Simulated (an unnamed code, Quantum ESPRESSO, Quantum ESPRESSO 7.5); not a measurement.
**Os(0001), 4 layers, one monolayer of O on fcc sites: vacuum level and surface dipole**

Wanted: work functions and the surface dipole of Os(0001), 4 layers, one monolayer of O on fcc sites at several levels, with their cost.

Method: plane-wave DFT, PBE, GBRV ultrasoft pseudopotentials (geometry and cross-check by the unnamed code with PAW datasets; geometry under PBE), in Quantum ESPRESSO 7.5.

## Step 1: Starting point

The cell holds 5 atoms: 4 Os and 1 O. Cell: a = 2.740 Å, b = 2.740 Å, c = 25.490 Å, α = 90.0°, β = 90.0°, γ = 60.0°. It derives from Os. Vacuum lies along c.

This run has no spin polarisation, although Os can carry a moment. A spin-polarised state was not tried and may lie lower.

## Step 2: Geometry from the unnamed code

The geometry comes first, from a plane-wave PAW code, so that the later runs on this slab share one structure.

input.yaml

```yaml
crystal:
  lattice:
    - [2.74, 0.0, 0.0]
    - [1.37, 2.3729096064, 0.0]
    - [0.0, 0.0, 25.48969]
  atoms:
    - { symbol: Os, position: [0.6666666667, 0.6666666667, 0.3256218495] }
    - { symbol: Os, position: [0.0, 0.0, 0.4104887113] }
    - { symbol: Os, position: [0.6666666667, 0.6666666667, 0.4953555732] }
    - { symbol: Os, position: [0.0, 0.0, 0.580222435] }
    - { symbol: O, position: [0.3333333333, 0.3333333333, 0.6344055445] }
kpoints:
  mp_grid: { grid: [12, 12, 1] }
hamiltonian:
  xc: pbe
scf:
  occupations: { method: fermi_dirac, width: 0.1 }
  convergence: { dr2_threshold: 1.0e-08 }
efield:
  axis: 3
  dipole_correction: true
  ramp_position: 0.97
  ramp_width: 0.04
relax:
  f_tol: 0.01
  constraints: [{ sites: [0, 1] }]
output:
  write_potential: true
  write_density: true
  volumetric_format: npy
```

Launch:

```bash
> dft run input.yaml --threads 4 --pin off --max-ram 8192MiB --backend cpu --events-out ev --progress --plain --runs-dir out
```

Numbers of over 12 decimals in the logs are rounded to 6 here.

Log:

```text
Engine: dft, aarch64-unknown-linux-gnu
Pseudopotentials: kind: paw
Pseudopotential: Os, paw, valence charge 16, recommended cutoff 420 eV (normal), Os.paw
Pseudopotential: O, paw, valence charge 6, recommended cutoff 420 eV (normal), O.paw
Functional definition: PBE
  parameter kappa = 0.804
  parameter beta = 0.066725
  exchange = pbe_x(kappa = kappa, mu = beta*pi^2/3)
  correlation = pbe_c(beta = beta)
Crystal: 5 atoms, lattice volume = 165.728 Å³
Basis set: ecut = 420 eV, 3235 PW (Γ), exchange–correlation on 40×40×360 points (8 copies of the dense FFT grid, shifted against one another)
Bands: 42, of which v1, the nominal top of the filled ones, is band 35 counted from 1 (34 counted from 0)
Symmetry: 6 space group operations
Space group: P3m1 (ITA 156), of the structure as read, at distance tolerance 5.5e-5 Å
k-points: 19 of 144 (time reversal used)
Non-local potential: Os, projectors of the file, l = 0: 3, l = 1: 2, l = 2: 2, l = 3: 1
Non-local potential: O, projectors of the file, l = 0: 2, l = 1: 2, l = 2: 1
PAW form: soft (Blöchl's): semilocal exchange-correlation on the pseudo side does not see the compensation charge
PAW one-centre angular grid: Os, 590 points (default); XC on 64 Gauss nodes
PAW one-centre angular grid: O, 110 points (default); XC on 64 Gauss nodes
Initial density: superposition of atomic densities (neutral atoms: chi_scale 0, normalization atom), corrected by the library's trained network
Initial wavefunctions: pseudopotential atomic-orbital guess
Functional: x = pbe(κ = 0.804, μ = 0.219515), c = pbe(β = 0.066725)
SCF iter   1: F=—  HF=-46102.536874 eV  |F-HF|=—  |Δ(HF+E_count)|=         —  Δρ=8.79e-3  dr2=7.26e-1  ethr=1.77e-3  p=-0.052 e·Å  D=-5.64e-2 V/Å  ΔV_dip=1.44 eV  dr2_dipole=1.75e-1  V_vac-E_F(+/−)=6.86/5.43 eV  ⟨swp⟩=8.9  Hψ=4110  notcnv=0
efield: sawtooth ramp at fractional position 0.9700 (set: `efield.ramp_position`, or a place that a band, a saddle search or an elastic batch's reference lends), width 0.0400; the density the first Hamiltonian is built on has a dipole p = -0.052 e·Å; the dipole correction subtracts the counter field D = -5.64e-2 V/Å, which shifts the + side's vacuum level by +1.44 eV against the − side's; the planar-averaged density in the ramp window peaks in size at 4.5e-5 e/Å³
preconditioner: auto → LDOS  [metal: Δε(μ)=0.048 eV  Ē_g=6.641 eV  σ=0.100 eV  W_gap=0.12  n_scr=18 (ndim 8)  ℏωp=17.8 eV  f_vac=0.573  D(μ)=2.96/eV (n_scr^D=14)  β→1.0]
SCF iter   2: F=—  HF=-46102.532939 eV  |F-HF|=—  |Δ(HF+E_count)|=   3.94e-3  Δρ=3.90e-3  dr2=4.91e-2  ethr=1.04e-3  p=-0.053 e·Å  D=-5.79e-2 V/Å  ΔV_dip=1.48 eV  dr2_dipole=1.41e-3  V_vac-E_F(+/−)=6.90/5.43 eV  ⟨swp⟩=2.2  Hψ=1116  notcnv=0
SCF iter   3: F=—  HF=-46102.527531 eV  |F-HF|=—  |Δ(HF+E_count)|=   5.41e-3  Δρ=7.89e-4  dr2=2.67e-3  ethr=7.01e-5  p=-0.053 e·Å  D=-5.74e-2 V/Å  ΔV_dip=1.46 eV  dr2_dipole=2.31e-4  V_vac-E_F(+/−)=6.92/5.46 eV  ⟨swp⟩=2.3  Hψ=1226  notcnv=0
SCF iter   4: F=—  HF=-46102.527395 eV  |F-HF|=—  |Δ(HF+E_count)|=   1.36e-4  Δρ=2.54e-4  dr2=3.58e-4  ethr=3.81e-6  p=-0.053 e·Å  D=-5.81e-2 V/Å  ΔV_dip=1.48 eV  dr2_dipole=2.29e-5  V_vac-E_F(+/−)=6.92/5.44 eV  ⟨swp⟩=2.7  Hψ=1589  notcnv=0
SCF iter   5: F=—  HF=-46102.527359 eV  |F-HF|=—  |Δ(HF+E_count)|=   3.63e-5  Δρ=7.70e-5  dr2=1.85e-5  ethr=5.12e-7  p=-0.053 e·Å  D=-5.81e-2 V/Å  ΔV_dip=1.48 eV  dr2_dipole=2.14e-6  V_vac-E_F(+/−)=6.93/5.44 eV  ⟨swp⟩=2.5  Hψ=1300  notcnv=0
SCF iter   6: F=—  HF=-46102.527348 eV  |F-HF|=—  |Δ(HF+E_count)|=   1.15e-5  Δρ=2.43e-5  dr2=1.29e-6  ethr=2.65e-8  p=-0.053 e·Å  D=-5.82e-2 V/Å  ΔV_dip=1.48 eV  dr2_dipole=1.20e-8  V_vac-E_F(+/−)=6.92/5.44 eV  ⟨swp⟩=3.0  Hψ=1510  notcnv=0
SCF iter   7: F=—  HF=-46102.527364 eV  |F-HF|=—  |Δ(HF+E_count)|=   1.64e-5  Δρ=8.69e-6  dr2=1.85e-7  ethr=1.85e-9  p=-0.053 e·Å  D=-5.82e-2 V/Å  ΔV_dip=1.48 eV  dr2_dipole=2.85e-8  V_vac-E_F(+/−)=6.92/5.44 eV  ⟨swp⟩=3.1  Hψ=1686  notcnv=0
SCF iter   8: F=—  HF=-46102.527364 eV  |F-HF|=—  |Δ(HF+E_count)|=   1.78e-7  Δρ=3.03e-6  dr2=4.22e-8  ethr=2.64e-10  p=-0.053 e·Å  D=-5.82e-2 V/Å  ΔV_dip=1.48 eV  dr2_dipole=1.72e-9  V_vac-E_F(+/−)=6.92/5.44 eV  ⟨swp⟩=2.7  Hψ=1425  notcnv=0
SCF iter   9: F=-46102.527364 eV  HF=-46102.527364 eV  |F-HF|=9.30e-9  |Δ(HF+E_count)|=   5.41e-8  Δρ=1.21e-6  dr2=4.65e-9  ethr=1.43e-11  p=-0.053 e·Å  D=-5.82e-2 V/Å  ΔV_dip=1.48 eV  dr2_dipole=8.23e-10  V_vac-E_F(+/−)=6.92/5.44 eV  ⟨swp⟩=11.2  Hψ=6078  notcnv=0
SCF 1 converged in 9 iterations: F = -46102.527364 eV  dr2 = 4.65e-9
  greatest PAW one-centre occupation: 1.000 electrons in one spin orbital (limit 2), on the Os atom at site 3 (counted from 0), in its partial waves of l = 0
relax step   1: F+E_penalty+E_count = -46102.52736419 eV  Δ(F+E_penalty+E_count) = +0.000e0 eV  max|allowed force component| = 2.792e0 eV/Å  Δτ_max = 0.0000 Å  (9 SCF iters, accepted)
Initial density: handed on by an earlier stage of this run
Initial wavefunctions: those handed on with the density
iter 1 solved again at ethr=2.14e-3 eV; its pass at ethr=3.10e-3 eV (dr2=1.50e0 eV) is discarded
SCF iter   1: F=—  HF=-46102.718871 eV  |F-HF|=—  |Δ(HF+E_count)|=         —  Δρ=1.66e-2  dr2=1.39e0  ethr=2.14e-3  p=-0.053 e·Å  D=-5.82e-2 V/Å  ΔV_dip=1.48 eV  dr2_dipole=6.09e-1  V_vac-E_F(+/−)=6.88/5.39 eV  ⟨swp⟩=1.0  Hψ=3228  notcnv=0
efield: sawtooth ramp at fractional position 0.9700 (set: `efield.ramp_position`, or a place that a band, a saddle search or an elastic batch's reference lends), width 0.0400; the density the first Hamiltonian is built on has a dipole p = -0.053 e·Å; the dipole correction subtracts the counter field D = -5.82e-2 V/Å, which shifts the + side's vacuum level by +1.48 eV against the − side's; the planar-averaged density in the ramp window peaks in size at 5.0e-6 e/Å³
preconditioner: auto → LDOS  [metal: Δε(μ)=0.219 eV  Ē_g=6.659 eV  σ=0.100 eV  W_gap=0.43  n_scr=18 (ndim 8)  ℏωp=17.8 eV  f_vac=0.567  D(μ)=2.80/eV (n_scr^D=14)  β→1.0]
SCF iter   2: F=—  HF=-46102.691303 eV  |F-HF|=—  |Δ(HF+E_count)|=   2.76e-2  Δρ=5.70e-3  dr2=4.26e-1  ethr=1.99e-3  p=-0.026 e·Å  D=-2.84e-2 V/Å  ΔV_dip=0.72 eV  dr2_dipole=1.53e-1  V_vac-E_F(+/−)=6.19/5.47 eV  ⟨swp⟩=2.2  Hψ=1286  notcnv=0
SCF iter   3: F=—  HF=-46102.672890 eV  |F-HF|=—  |Δ(HF+E_count)|=   1.84e-2  Δρ=1.58e-3  dr2=1.23e-2  ethr=6.08e-4  p=-0.032 e·Å  D=-3.45e-2 V/Å  ΔV_dip=0.88 eV  dr2_dipole=3.35e-4  V_vac-E_F(+/−)=6.35/5.47 eV  ⟨swp⟩=2.1  Hψ=1243  notcnv=0
[...]
SCF iter   4: F=—  HF=-46102.688234 eV  |F-HF|=—  |Δ(HF+E_count)|=   4.31e-4  Δρ=4.50e-4  dr2=1.10e-3  ethr=3.00e-6  p=-0.027 e·Å  D=-2.96e-2 V/Å  ΔV_dip=0.75 eV  dr2_dipole=1.64e-5  V_vac-E_F(+/−)=6.22/5.47 eV  ⟨swp⟩=3.0  Hψ=1727  notcnv=0
SCF iter   5: F=—  HF=-46102.687999 eV  |F-HF|=—  |Δ(HF+E_count)|=   2.35e-4  Δρ=1.57e-4  dr2=5.15e-5  ethr=1.25e-6  p=-0.027 e·Å  D=-2.99e-2 V/Å  ΔV_dip=0.76 eV  dr2_dipole=2.12e-6  V_vac-E_F(+/−)=6.23/5.47 eV  ⟨swp⟩=2.0  Hψ=1142  notcnv=0
SCF iter   6: F=—  HF=-46102.687948 eV  |F-HF|=—  |Δ(HF+E_count)|=   5.13e-5  Δρ=3.15e-5  dr2=1.32e-6  ethr=5.84e-8  p=-0.027 e·Å  D=-3.00e-2 V/Å  ΔV_dip=0.76 eV  dr2_dipole=5.07e-8  V_vac-E_F(+/−)=6.23/5.47 eV  ⟨swp⟩=2.7  Hψ=1531  notcnv=0
SCF iter   7: F=—  HF=-46102.687973 eV  |F-HF|=—  |Δ(HF+E_count)|=   2.52e-5  Δρ=1.18e-5  dr2=1.96e-7  ethr=1.50e-9  p=-0.027 e·Å  D=-3.00e-2 V/Å  ΔV_dip=0.76 eV  dr2_dipole=2.90e-10  V_vac-E_F(+/−)=6.23/5.47 eV  ⟨swp⟩=2.9  Hψ=1559  notcnv=0
SCF iter   8: F=—  HF=-46102.687973 eV  |F-HF|=—  |Δ(HF+E_count)|=   2.05e-7  Δρ=2.00e-6  dr2=1.80e-8  ethr=2.23e-10  p=-0.027 e·Å  D=-3.00e-2 V/Å  ΔV_dip=0.76 eV  dr2_dipole=6.73e-9  V_vac-E_F(+/−)=6.23/5.46 eV  ⟨swp⟩=2.8  Hψ=1408  notcnv=0
SCF iter   9: F=-46102.687973 eV  HF=-46102.687973 eV  |F-HF|=1.24e-9  |Δ(HF+E_count)|=   1.42e-8  Δρ=6.71e-7  dr2=1.95e-9  ethr=1.14e-11  p=-0.027 e·Å  D=-3.00e-2 V/Å  ΔV_dip=0.76 eV  dr2_dipole=3.29e-10  V_vac-E_F(+/−)=6.23/5.46 eV  ⟨swp⟩=10.2  Hψ=5843  notcnv=0
SCF 3 converged in 9 iterations: F = -46102.687973 eV  dr2 = 1.95e-9
relax step   3: F+E_penalty+E_count = -46102.68797322 eV  Δ(F+E_penalty+E_count) = -1.703e-2 eV  max|allowed force component| = 4.885e-1 eV/Å  Δτ_max = 0.1427 Å  (9 SCF iters, accepted)
[...]
relax step   4: F+E_penalty+E_count = -46102.69649629 eV  Δ(F+E_penalty+E_count) = -8.523e-3 eV  max|allowed force component| = 1.075e-2 eV/Å  Δτ_max = 0.0462 Å  (8 SCF iters, accepted)
[...]
relax step   5: F+E_penalty+E_count = -46102.69648397 eV  Δ(F+E_penalty+E_count) = +1.232e-5 eV  max|allowed force component| = 1.989e-2 eV/Å  Δτ_max = 0.0040 Å  (6 SCF iters, rejected (line search))
SCF iter   1: F=—  HF=-46102.696518 eV  |F-HF|=—  |Δ(HF+E_count)|=         —  Δρ=2.36e-4  dr2=5.18e-5  ethr=5.94e-7  p=-0.030 e·Å  D=-3.24e-2 V/Å  ΔV_dip=0.83 eV  dr2_dipole=1.83e-6  V_vac-E_F(+/−)=6.29/5.47 eV  ⟨swp⟩=2.7  Hψ=1571  notcnv=0
efield: sawtooth ramp at fractional position 0.9700 (set: `efield.ramp_position`, or a place that a band, a saddle search or an elastic batch's reference lends), width 0.0400; the density the first Hamiltonian is built on has a dipole p = -0.030 e·Å; the dipole correction subtracts the counter field D = -3.24e-2 V/Å, which shifts the + side's vacuum level by +0.83 eV against the − side's; the planar-averaged density in the ramp window peaks in size at 5.2e-6 e/Å³
preconditioner: auto → LDOS  [metal: Δε(μ)=0.199 eV  Ē_g=6.776 eV  σ=0.100 eV  W_gap=0.40  n_scr=18 (ndim 8)  ℏωp=17.8 eV  f_vac=0.572  D(μ)=2.74/eV (n_scr^D=14)  β→1.0]
SCF iter   2: F=—  HF=-46102.696512 eV  |F-HF|=—  |Δ(HF+E_count)|=   5.37e-6  Δρ=1.03e-4  dr2=3.02e-5  ethr=7.40e-8  p=-0.030 e·Å  D=-3.23e-2 V/Å  ΔV_dip=0.82 eV  dr2_dipole=1.24e-6  V_vac-E_F(+/−)=6.29/5.47 eV  ⟨swp⟩=3.1  Hψ=1669  notcnv=0
SCF iter   3: F=—  HF=-46102.696508 eV  |F-HF|=—  |Δ(HF+E_count)|=   3.94e-6  Δρ=2.96e-5  dr2=4.39e-6  ethr=4.31e-8  p=-0.030 e·Å  D=-3.24e-2 V/Å  ΔV_dip=0.83 eV  dr2_dipole=4.04e-8  V_vac-E_F(+/−)=6.29/5.47 eV  ⟨swp⟩=2.0  Hψ=1164  notcnv=0
SCF iter   4: F=—  HF=-46102.696508 eV  |F-HF|=—  |Δ(HF+E_count)|=   2.20e-7  Δρ=1.08e-5  dr2=2.34e-7  ethr=6.26e-9  p=-0.030 e·Å  D=-3.24e-2 V/Å  ΔV_dip=0.83 eV  dr2_dipole=9.72e-10  V_vac-E_F(+/−)=6.29/5.47 eV  ⟨swp⟩=2.9  Hψ=1483  notcnv=0
SCF iter   5: F=-46102.696508 eV  HF=-46102.696508 eV  |F-HF|=2.00e-8  |Δ(HF+E_count)|=   3.99e-9  Δρ=1.82e-6  dr2=6.45e-9  ethr=1.43e-11  p=-0.030 e·Å  D=-3.24e-2 V/Å  ΔV_dip=0.83 eV  dr2_dipole=2.67e-11  V_vac-E_F(+/−)=6.29/5.47 eV  ⟨swp⟩=9.9  Hψ=6892  notcnv=0
SCF 6 converged in 5 iterations: F = -46102.696508 eV  dr2 = 6.45e-9
relax step   6: F+E_penalty+E_count = -46102.69650825 eV  Δ(F+E_penalty+E_count) = -1.196e-5 eV  max|allowed force component| = 1.882e-4 eV/Å  Δτ_max = 0.0018 Å  (5 SCF iters, accepted)
NSCF: frozen V_eff on 19 k-points
the band table was solved once a step of the walk had ended and its energy, with any forces and stress, was formed, with the checks that follow a solve (3803 applications of the Hamiltonian). They found nothing against the state; the energy, forces and stress were not computed again (output.eigenvalues in the input reference)
WARN: The output density's exchange-correlation potential varies sharply where the density is thin. Do not read a vacuum level from v_tot or v_xc, or from such a field of the output density. On a cell that repeats whose density bears no net charge and no dipole along the vacuum's axis use v_es (v_loc + v_h of the components); under efield.dipole_correction with no amplitude use v_es + v_field, which holds any externa [...]
SCF converged after 5 iterations
Free energy (F): -46102.696508 eV
Harris-Foulkes:  -46102.696508 eV  (|F-HF|=2.00e-8)
Internal energy: -46102.604311 eV  (E = F + TS)
E sigma→0 (E₀):  -46102.650409 eV
Entropy (-TS):   -0.092198 eV (-18.440 meV/atom)
Fermi energy:    5.545063 eV
Dipole field:    D = -0.032401 V/Å  (p = -0.029675 e·Å, saw-weighted, corrected)
Work function:   Φ+ = 6.2943 eV   Φ− = 5.4685 eV
Levels:          The Fermi level and band energies are counted from a zero that moves with the ramp; work functions are not
--- Per-component energies (eV) ---
  E_band       = -1597.727410
  E_kinetic    = 2417.706795
  E_local      = -119023.558512  (includes V_loc(G=0)·N_el)
  E_nonlocal   = 39.722860
  E_hartree    = 58533.862910
  E_xc         = -1137.442317
  E_vxc        = -1226.081503  (∫ρ·V_xc dr)
  E_paw        = -36204.015659  (= ΣΔE_a)
  E_vpaw       = -872.057410  (= ΣTr[D̂ρ^β])
  E_aug_tail   = 0.002053  (compensation charges beyond the density's cutoff)
  E_efield     = 0.000481  (sawtooth field / dipole correction)
  E_vefield    = -1.182731  (∫n·V_field dr)
  E_ewald      = 49271.117077
  E_smearing   = -0.092198  (= −TS)
  E_closure    = -0.000000  (closes the sum)
  Σ components = -46102.696508   (vs F -46102.696508, Δ=0.00e0)
--- Forces (eV/Å), atoms counted from 1 ---
  atom   1  Os     0.00000000    -0.00000000     0.88060454
  atom   2  Os    -0.00000000     0.00000000    -0.88111891
  atom   3  Os    -0.00000000    -0.00000000     0.00018820
  atom   4  Os     0.00000000     0.00000000     0.00016941
  atom   5  O      0.00000000     0.00000000     0.00016826
  max |Σ_I F_I| component: 1.15e-5 eV/Å
--- Band table (eV; the first three rows and the last of 19) ---
  k-point 0: bands = [... 31 lower, 3.3334, 3.3473, 3.8679, 3.8679, 4.8080, 4.8080, 5.4899, 6.0814, ... 3 higher]
  k-point 1: bands = [... 31 lower, 3.4595, 3.4908, 3.7282, 3.8916, 4.5859, 4.7866, 5.1347, 6.0904, ... 3 higher]
  k-point 2: bands = [... 31 lower, 3.3295, 3.6128, 3.6193, 4.1340, 4.3536, 4.8721, 5.1320, 6.0990, ... 3 higher]
  k-point 18: bands = [... 31 lower, 4.0005, 4.4458, 5.2089, 5.9712, 6.2568, 6.4696, 7.2006, 7.3817, ... 3 higher]
--- Relaxed structure (6 steps of the walk, 5 accepted, 0 SCFs on fresh bases) ---
  F+E_penalty+E_count = -46102.69650825 eV   max|allowed force component| = 1.882e-4 eV/Å
  atoms:
    - { symbol: Os, position: [0.666667, 0.666667, 0.3256218495] }
    - { symbol: Os, position: [-1.850371707762447e-17, -1.850371707762447e-17, 0.4104887113] }
    - { symbol: Os, position: [0.666667, 0.666667, 0.494809] }
    - { symbol: Os, position: [-1.5118650221715313e-17, -1.8503717077624468e-17, 0.585139] }
    - { symbol: O, position: [0.333333, 0.333333, 0.634974] }
```

It took 16 s on 4 threads of Arm Neoverse V2, shared host; peak memory 0.48 GiB; 61 s of CPU time.

Relaxation path:

```csv
step,energy less that of the first step (eV),largest force component (eV/Å)
1,0.0000,2.7917
2,-0.1436,0.6563
3,-0.1606,0.4885
4,-0.1691,0.0107
5,-0.1691,0.0199
6,-0.1691,0.0002
```

Relaxation step 5 was tried and not accepted.

Forces are held to the 6 operations that the run works with; a distortion that breaks them can't arise in this run.

The atoms that moved most (Å):

```csv
atom,dx,dy,dz,length
Os4,0.000,0.000,0.125,0.125
O5,0.000,0.000,0.014,0.014
Os3,0.000,0.000,-0.014,0.014
```

The relaxed structure:

```xyz
5
Lattice="2.7400 0.0000 0.0000 1.3700 2.3729 0.0000 0.0000 0.0000 25.4897" Properties=species:S:1:pos:R:3
Os    2.7400    1.5819    8.3000
Os    0.0000    0.0000   10.4632
Os    2.7400    1.5819   12.6125
Os    0.0000    0.0000   14.9150
O     1.3700    0.7910   16.1853
```

The relaxation lowers the energy by 34 meV an atom. Held were the atoms numbered 1 and 2; the forces quoted are those on the free ones.

Read from the output:

| Property | Result |
| --- | --- |
| free energy | -46102.6965 eV |
| energy at zero smearing | -46102.6504 eV |
| smearing term TS | 0.09220 eV |
| Fermi energy | 5.545 eV |
| symmetry operations | 6 |
| work function of the upper face | 6.294 eV |
| work function of the lower face | 5.468 eV |
| dipole along the normal | -0.02968 e·Å |

(Continued in part 2 of 6.)

[Logs are printed without paths, hosts, clocks, repeated set-up lines and the standing remarks that a program may print on its own settings, such as how far it seeks lower states.]

[Hosts, paths, dates, database ids (printed as entryN), source tags and the programs' standing remarks are cut or masked in the printed files.]

[Maps of the electrostatic potential energy from the unnamed code leave out the sawtooth potential of an applied field or a dipole correction, so their vacuum need not be flat; planar profiles and work functions include it.]
